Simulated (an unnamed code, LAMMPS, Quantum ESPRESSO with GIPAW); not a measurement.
# From local structure to NMR parameters in P4Si11O32

The model is an amorphous phosphorus-doped silica of 47 atoms, P4Si11O32, relaxed by DFT.

| atom | surroundings | mean bond (Å) | bridge angle (°) |
| --- | --- | --- | --- |
| O16 | bridging P-O-Si | 1.647 | 146 |
| O17 | bridging Si-O-Si | 1.637 | 148 |
| O18 | bridging Si-O-Si | 1.612 | 158 |
| O19 | bridging P-O-Si | 1.626 | 134 |
| O20 | bridging Si-O-Si | 1.630 | 154 |
| O21 | bridging Si-O-Si | 1.683 | 162 |
| O22 | bridging P-O-Si | 1.626 | 155 |
| O23 | bridging P-O-Si | 1.697 | 155 |
| O24 | bridging Si-O-Si | 1.615 | 150 |
| O25 | bridging P-O-Si | 1.610 | 135 |
| O26 | bridging Si-O-Si | 1.645 | 179 |
| O27 | bridging P-O-Si | 1.607 | 141 |
| O28 | bridging P-O-Si | 1.624 | 141 |
| O29 | bridging Si-O-Si | 1.608 | 162 |
| O30 | bridging Si-O-Si | 1.615 | 155 |
| O31 | bridging Si-O-Si | 1.643 | 148 |
| O32 | bridging Si-O-Si | 1.635 | 143 |
| O33 | non-bridging P-O | 1.468 | - |
| O34 | bridging Si-O-Si | 1.634 | 126 |
| O35 | bridging P-O-Si | 1.616 | 162 |
| O36 | bridging Si-O-Si | 1.627 | 134 |
| O37 | non-bridging Si-O | 1.538 | - |
| O38 | bridging Si-O-Si | 1.628 | 171 |
| O39 | bridging P-O-Si | 1.602 | 143 |
| O40 | bridging Si-O-Si | 1.629 | 151 |
| O41 | bridging P-O-Si | 1.615 | 146 |
| O42 | bridging Si-O-Si | 1.628 | 154 |
| O43 | bridging P-O-Si | 1.623 | 129 |
| O44 | bridging P-O-P | 1.608 | 125 |
| O45 | bridging Si-O-Si | 1.636 | 139 |
| O46 | bridging P-O-Si | 1.610 | 144 |
| O47 | non-bridging P-O | 1.464 | - |

Estimate the calculated NMR parameters of the sites listed (PBE; shieldings by GIPAW, field gradients by a separate PAW run).

To turn shieldings into shifts, lines fitted to measured solids are used. 17O: δ = (263.5 − σ) / 1.182, zero at liquid water, fitted to 7 measured sites in Al2O3, Li2SO4·H2O, MgO, Na2Si2O5 and SiO2, with a scatter of 5.0 ppm (standard error over the points kept). Those crystals were relaxed in atoms and cell by the unnamed code on the PAW set used for this model (soft_1). The σ that goes into the line is σ_iso plus the shape term of a spherical sample, 7.3 ppm here. Of the shifts, some of 17O (fitted from -8 to 109 ppm) lie beyond the fitted range, where the error can exceed the scatter.

σ_iso holds no macroscopic shape term. C_Q is for 17O.

| atom | σ_iso (ppm) | δ_iso (ppm) | C_Q (MHz) | η_Q |
| --- | --- | --- | --- | --- |
| O16 | 155.0 | 85.6 | -7.90 | 0.14 |
| O17 | 208.4 | 40.4 | -6.94 | 0.13 |
| O18 | 209.8 | 39.3 | -6.95 | 0.13 |
| O19 | 163.1 | 78.8 | -7.87 | 0.26 |
| O20 | 218.4 | 32.0 | -7.04 | 0.03 |
| O21 | 191.4 | 54.8 | -7.92 | 0.29 |
| O22 | 168.9 | 73.8 | -8.48 | 0.04 |
| O23 | 131.7 | 105.3 | -7.31 | 0.10 |
| O24 | 210.8 | 38.4 | -6.46 | 0.35 |
| O25 | 160.0 | 81.4 | -7.70 | 0.41 |
| O26 | 191.1 | 55.1 | -7.75 | 0.39 |
| O27 | 169.2 | 73.6 | -7.82 | 0.31 |
| O28 | 156.9 | 84.0 | -8.20 | 0.15 |
| O29 | 215.8 | 34.2 | -6.65 | 0.12 |
| O30 | 203.7 | 44.5 | -6.36 | 0.14 |
| O31 | 206.8 | 41.8 | -6.75 | 0.10 |
| O32 | 195.4 | 51.4 | -5.93 | 0.18 |
| O33 | 117.2 | 117.6 | -4.62 | 0.17 |
| O34 | 211.6 | 37.7 | -6.01 | 0.45 |
| O35 | 173.5 | 70.0 | -8.93 | 0.17 |
| O36 | 191.7 | 54.6 | -5.44 | 0.39 |
| O37 | 199.3 | 48.2 | -3.14 | 0.23 |
| O38 | 205.5 | 42.9 | -7.10 | 0.14 |
| O39 | 164.5 | 77.6 | -7.99 | 0.25 |
| O40 | 177.8 | 66.3 | -6.81 | 0.10 |
| O41 | 167.0 | 75.5 | -8.25 | 0.19 |
| O42 | 205.1 | 43.2 | -6.69 | 0.15 |
| O43 | 156.5 | 84.3 | -7.57 | 0.25 |
| O44 | 128.4 | 108.2 | -8.46 | 0.54 |
| O45 | 192.1 | 54.3 | -6.43 | 0.55 |
| O46 | 160.8 | 80.7 | -7.77 | 0.26 |
| O47 | 129.7 | 107.1 | -5.09 | 0.12 |

Non-bridging oxygens have smaller couplings than bridging ones (mean P_Q 4.3 against 7.4 MHz). The shares of structural units belong to this one small cell, cooled at 100 K/ps, and are not those of a real glass. In tests on four oxide crystals this set-up gave field gradients 4 to 9 % above those of a second PAW code at oxygen, and 6 % below at Al in corundum. The response used a single k-point, (¼, ¼, ¼). In tests on three oxide cells of about 25 atoms that left errors of 1 to 3.5 ppm on Si and Al, under 1 ppm on B, Li and H and 5 to 12 ppm on O (r.m.s., against a shifted 2×2×2 mesh); other nuclei were not tested. Spans missed by up to 10 ppm on Si and Al and by tens of ppm on O, so none are given for anions. The reference line of 17O has a scatter of 5.0 ppm. With no modifier, H or F in the cell, an oxygen on one silicon alone is a defect left by the quench.

Wall times in the study that this comes from, which may hold more runs than are used here (PBE, Si11P4O32, 47 atoms), on shared hosts:

| program | run | k-mesh | cutoff | hardware | wall time |
| --- | --- | --- | --- | --- | --- |
| unnamed code | SCF and fields at the nuclei | 2×2×2 | 420 eV | 4 threads of Arm Neoverse V1 | 36 s |

Each time is that of one step. Some steps read the files of earlier runs, which need not all be listed here.

[Hosts, paths, dates, database ids (printed as entryN), source tags and the programs' standing remarks are cut or masked in the printed files.]

[Where a shifted k mesh is named, it is that of the shielding runs; field gradients and relaxations by the unnamed code can have run on the unshifted mesh.]

[This study's Quantum ESPRESSO runs used a patched development version (8.0dev).]
